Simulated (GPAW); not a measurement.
# Near-edge structure at the As K edge of zinc-blende (AlAs)₁₋ₓ(InAs)ₓ at x = 1

Aim: the As K edge in zinc-blende (AlAs)₁₋ₓ(InAs)ₓ at x = 1, one member of a composition series.

Main program and level: GPAW 26.7.0; X-ray absorption from dipole matrix elements to empty bands, plane-wave PAW PBE.

This is a report of a sequence of runs, with most program output left out.

**1. Set-up**

It takes space group F-43m (No. 216, cubic). The conventional cell has a = 6.058 Å, b = 6.058 Å, c = 6.058 Å, α = 90.00°, β = 90.00°, γ = 90.00°. Nearest to In lie 4 As at 2.62 Å. Nearest to As lie 4 In at 2.62 Å. 16-atom zinc-blende cell, 8 of 8 Al sites taken by In at random, lattice constants typed for the ends and interpolated (Vegard). Farther neighbours are not listed.

Coordinates:

```xyz
16
Lattice="0.0000 6.0580 6.0580 6.0580 0.0000 6.0580 6.0580 6.0580 0.0000" Properties=species:S:1:pos:R:3 pbc="T T T"
In    0.0000    0.0000    0.0000
As    1.5145    1.5145    1.5145
In    3.0290    3.0290    0.0000
As    4.5435    4.5435    1.5145
In    3.0290    0.0000    3.0290
As    4.5435    1.5145    4.5435
In    6.0580    3.0290    3.0290
As    7.5725    4.5435    4.5435
In    0.0000    3.0290    3.0290
As    1.5145    4.5435    4.5435
In    3.0290    6.0580    3.0290
As    4.5435    7.5725    4.5435
In    3.0290    3.0290    6.0580
As    4.5435    4.5435    7.5725
In    6.0580    6.0580    6.0580
As    7.5725    7.5725    7.5725
```

**2. The field without a hole**

The ground state comes first: it tells whether the system has a gap, which decides how the excited electron is treated.

The input, scf.py:

```python
import numpy as np
from ase import Atoms
from ase.parallel import parprint, paropen
from gpaw import GPAW, PW, FermiDirac, Mixer, MixerDif, setup_paths
from gpaw.test import gen
setup_paths.insert(0, '.')
gen('As', name='nch1s', xcname='PBE', corehole=(1, 0, 0), write_xml=True)
from gpaw.mpi import world
world.barrier()

atoms = Atoms('InAsInAsInAsInAsInAsInAsInAsInAs',
    cell=[[0, 6.058, 6.058],
     [6.058, 0, 6.058],
     [6.058, 6.058, 0]],
    scaled_positions=[[0, 0, 0],
     [0.125, 0.125, 0.125],
     [0, 0, 0.5],
     [0.125, 0.125, 0.625],
     [0, 0.5, 0],
     [0.125, 0.625, 0.125],
     [0, 0.5, 0.5],
     [0.125, 0.625, 0.625],
     [0.5, 0, 0],
     [0.625, 0.125, 0.125],
     [0.5, 0, 0.5],
     [0.625, 0.125, 0.625],
     [0.5, 0.5, 0],
     [0.625, 0.625, 0.125],
     [0.5, 0.5, 0.5],
     [0.625, 0.625, 0.625]],
    pbc=True)
atoms.calc = calc = GPAW(legacy_gpaw=True, mode=PW(400, force_complex_dtype=True), xc='PBE', setups={1: 'nch1s'},
    kpts={'size': (4, 4, 4), 'gamma': True}, occupations=FermiDirac(0.05),
    charge=0, mixer=Mixer(0.1, 5, 50), maxiter=150,
    convergence={'density': 0.0001, 'eigenstates': 1e-6}, txt='scf.txt')
energy = atoms.get_potential_energy() + calc.get_reference_energy()
ef = calc.get_fermi_level()
out = dict(energy=energy, fermi=ef, forces=atoms.get_forces().tolist())
parprint(f'all-electron energy {energy:.4f} eV, Fermi level {ef:.4f} eV')
ev = np.array([[calc.get_eigenvalues(k, s) for k in range(len(calc.get_ibz_k_points()))] for s in range(calc.get_number_of_spins())])
out['homo'], out['lumo'], out['counts'] = ev[ev < ef].max(), ev[ev > ef].min(), sorted(set((ev < ef).sum((0, 2)).tolist()))
out['filled'] = (ev[:, 0] < ef).sum(1).tolist()
import json
with paropen('out.json', 'w') as f:
    json.dump(out, f)
```

Command:

```bash
> OMP_NUM_THREADS=1 mpirun -n 4 gpaw python scf.py
```

Elapsed: 72 s, on 4 MPI ranks of Arm Neoverse V2, shared host; peak memory 0.37 GiB; 4.8 min of CPU time.

The mesh shows no gap, so the system is treated as a metal and the core electron is put at the Fermi level (neutral cell).

**3. Reference energy of the cell**

The photon energy needs a difference of total energies, so the cell and mesh of the coming hole run are first run without a hole.

scf.py: that of step 2 with these lines changed.

```diff
@@ -32,3 +32,3 @@
 atoms.calc = calc = GPAW(legacy_gpaw=True, mode=PW(400, force_complex_dtype=True), xc='PBE', setups={1: 'nch1s'},
-    kpts={'size': (4, 4, 4), 'gamma': True}, occupations=FermiDirac(0.05),
+    kpts={'size': (3, 3, 3), 'gamma': True}, occupations=FermiDirac(0.1),
     charge=0, mixer=Mixer(0.1, 5, 50), maxiter=150,
```

The job ended after 33 s (4 MPI ranks; peak memory 0.28 GiB).

Reference energy: -1771889.214 eV with the cores included.

**4. Spectrum with XCH, As atom 2**

The holes are 8.6 Å apart. In GPAW the data set carries the hole's charge, so charge=0 means a charged cell and charge=-1 a neutral one. The excited electron is kept in the cell, where it fills the lowest empty states and screens the hole. After the field has converged, empty bands are computed with the density fixed and the dipole matrix elements are summed.

The absorber has 4 In at 2.62 Å (tetrahedral).

The input, xas.py:

```python
import numpy as np
from ase import Atoms
from ase.parallel import parprint, paropen
from gpaw import GPAW, PW, FermiDirac, Mixer, MixerDif, setup_paths
from gpaw.test import gen
setup_paths.insert(0, '.')
gen('As', name='fch1s', xcname='PBE', corehole=(1, 0, 1), write_xml=True)
from gpaw.mpi import world
world.barrier()

atoms = Atoms('InAsInAsInAsInAsInAsInAsInAsInAs',
    cell=[[0, 6.058, 6.058],
     [6.058, 0, 6.058],
     [6.058, 6.058, 0]],
    scaled_positions=[[0, 0, 0],
     [0.125, 0.125, 0.125],
     [0, 0, 0.5],
     [0.125, 0.125, 0.625],
     [0, 0.5, 0],
     [0.125, 0.625, 0.125],
     [0, 0.5, 0.5],
     [0.125, 0.625, 0.625],
     [0.5, 0, 0],
     [0.625, 0.125, 0.125],
     [0.5, 0, 0.5],
     [0.625, 0.125, 0.625],
     [0.5, 0.5, 0],
     [0.625, 0.625, 0.125],
     [0.5, 0.5, 0.5],
     [0.625, 0.625, 0.625]],
    pbc=True)
atoms.calc = calc = GPAW(legacy_gpaw=True, mode=PW(400, force_complex_dtype=True), xc='PBE', setups={1: 'fch1s'},
    kpts={'size': (3, 3, 3), 'gamma': True}, occupations=FermiDirac(0.1),
    charge=-1, mixer=Mixer(0.1, 5, 50), maxiter=150,
    convergence={'density': 0.0001, 'eigenstates': 1e-6}, txt='scf.txt')
energy = atoms.get_potential_energy() + calc.get_reference_energy()
ef = calc.get_fermi_level()
out = dict(energy=energy, fermi=ef, forces=atoms.get_forces().tolist())
parprint(f'all-electron energy {energy:.4f} eV, Fermi level {ef:.4f} eV')
ev = np.array([[calc.get_eigenvalues(k, s) for k in range(len(calc.get_ibz_k_points()))] for s in range(calc.get_number_of_spins())])
out['homo'], out['lumo'], out['counts'] = ev[ev < ef].max(), ev[ev > ef].min(), sorted(set((ev < ef).sum((0, 2)).tolist()))
out['filled'] = (ev[:, 0] < ef).sum(1).tolist()

from ase.units import Ha
from gpaw.xas import dipole_matrix_elements
nb = int(calc.get_number_of_electrons() / 2) + 227
top, nb = nb, nb + 8 + nb // 12
nscf = calc.fixed_density(kpts={'size': (4, 4, 4), 'gamma': True}, nbands=nb,
    convergence={'bands': top, 'eigenstates': 5e-3}, maxiter=60, txt='nscf.txt')
cell = atoms.cell.array
ops = [cell.T @ U.T @ np.linalg.inv(cell.T) for U in nscf.wfs.kd.symmetry.op_scc]
E = np.arange(-6, 30, 0.1)
fwhm = np.interp(E, [4, 25], [2.14, 3.5])
Y, X, zero, highest = 0, 0, 1e9, 1e9
for spin in range(nscf.get_number_of_spins()):
    wfs = nscf.wfs
    mine = wfs.bd.get_slice()  # this rank's bands
    A = dipole_matrix_elements(wfs.setups[1])
    eps = np.zeros((wfs.kd.nibzkpts, nb))
    d = np.zeros((3, A.shape[1], wfs.kd.nibzkpts, nb), complex)
    for kpt in wfs.kpt_u:
        if kpt.s == spin and 1 in kpt.P_ani:
            eps[kpt.k, mine] = kpt.eps_n * Ha
            d[:, :, kpt.k, mine] = (kpt.weight * wfs.nspins / 2) ** 0.5 * np.inner(A, kpt.P_ani[1])
    world.sum(eps)
    world.sum(d)
    T = np.einsum('amkn,bmkn->abkn', d, d.conj()).real
    T = sum(np.einsum('ai,ijkn,bj->abkn', R, T, R) for R in ops) / len(ops)
    empty = eps > ef
    zero, highest = min(zero, eps[empty].min()), min(highest, eps[:, top - 1].min())
    lines = [(eps, T, empty)] if spin == 0 else lines + [(eps, T, empty)]
for eps, T, empty in lines:
    f = np.einsum('aakn->akn', T).reshape(3, -1)
    x = eps.ravel() - zero
    w = np.interp(x, E, fwhm) / 2.35482
    g = np.exp(-0.5 * ((E[:, None] - x) / w) ** 2) / (w * (2 * np.pi) ** 0.5)
    Y = Y + (f * empty.ravel()) @ g.T
    X = X + (f * ~empty.ravel()) @ g.T
out.update(E=E.round(2).tolist(), xas=Y.tolist(), xes=X.tolist(), zero=zero, valid=highest - zero, nk=len(eps), nb=nb)
for i in range(0, len(E), 10):
    parprint(f'{E[i]:7.2f}', *(f'{v:10.3e}' for v in Y[:, i]))
import json
with paropen('out.json', 'w') as f:
    json.dump(out, f)
```

Command:

```bash
> OMP_NUM_THREADS=1 mpirun -n 4 gpaw python xas.py
```

Elapsed: 4.9 min, on 4 MPI ranks; peak memory 0.64 GiB.

The As K spectrum, As atom 2, excited-electron core hole (neutral cell) (energy from the lowest empty level; intensity scaled to a mean of 1 over the first 20 eV):

| E (eV) | intensity |
| --- | --- |
| -2.0 | 0.02 |
| -1.0 | 0.20 |
| 0.0 | 0.74 |
| 1.0 | 1.27 |
| 2.0 | 1.41 |
| 3.0 | 1.51 |
| 4.0 | 1.45 |
| 5.0 | 1.38 |
| 6.0 | 1.32 |
| 7.0 | 1.15 |
| 8.0 | 0.86 |
| 9.0 | 0.63 |
| 10.0 | 0.66 |
| 11.0 | 0.80 |
| 12.0 | 0.88 |
| 13.0 | 0.88 |
| 14.0 | 0.85 |
| 15.0 | 0.82 |
| 16.0 | 0.77 |
| 17.0 | 0.73 |
| 18.0 | 0.80 |
| 19.0 | 0.91 |
| 20.0 | 0.97 |
| 21.0 | 1.00 |
| 22.0 | 1.00 |
| 23.0 | 0.93 |
| 24.0 | 0.82 |
| 25.0 | 0.77 |
| 26.0 | 0.85 |
| 27.0 | 1.00 |
| 28.0 | 1.11 |

Main maxima below 27 eV (height): 3.2 eV (1.52), 12.4 eV (0.89) and 21.6 eV (1.01). A K edge sees empty p states on the absorber.

The energy difference (zero at 11902 eV) isn't read as a photon energy: for so heavy an absorber the terms left out (the hole's spin, the functional's error) amount to tens of eV or more.

**5. Outcome**

- absorber and edge: As K, atom 2 of the ground-state input (counted from 1)
- surroundings: 4 In at 2.62 Å (tetrahedral)
- highest intensity below 24 eV: 3.2 eV above the zero, height 1.52

In words: The As K edge of atom 2, with 4 In at 2.62 Å (tetrahedral), has its highest intensity of the first 24 eV at 3.2 eV above the zero, 1.5 times the mean level of the first 20 eV (Gaussian full width 2.14 eV up to 4 eV, rising linearly to 3.5 eV at 25 eV). The script folds with a Gaussian, whereas the core hole's own line is a Lorentzian, so the onset is too steep and the first peak too high. The unit cell's mesh shows no gap over 0.35 eV. That is right for a metallic compound; for a small-gap or correlated insulator it would be the fault of the functional or of the assumed magnetic order, and the hole would be screened too well.

[Logs are printed without paths, hosts, clocks, repeated set-up lines and the standing remarks that a program may print on its own settings, such as how far it seeks lower states.]

[Hosts, paths, dates, database ids (printed as entryN), source tags and the programs' standing remarks are cut or masked in the printed files.]

[Lists of maxima count a maximum above −3 eV only where it reaches 4 % of the highest in the window and stands out from its surroundings by 2 % of it (1.5 % where it reaches 55 %); shoulders and weaker maxima are passed over, and of the rest the first, up to two pre-edge ones and the few strongest are named.]
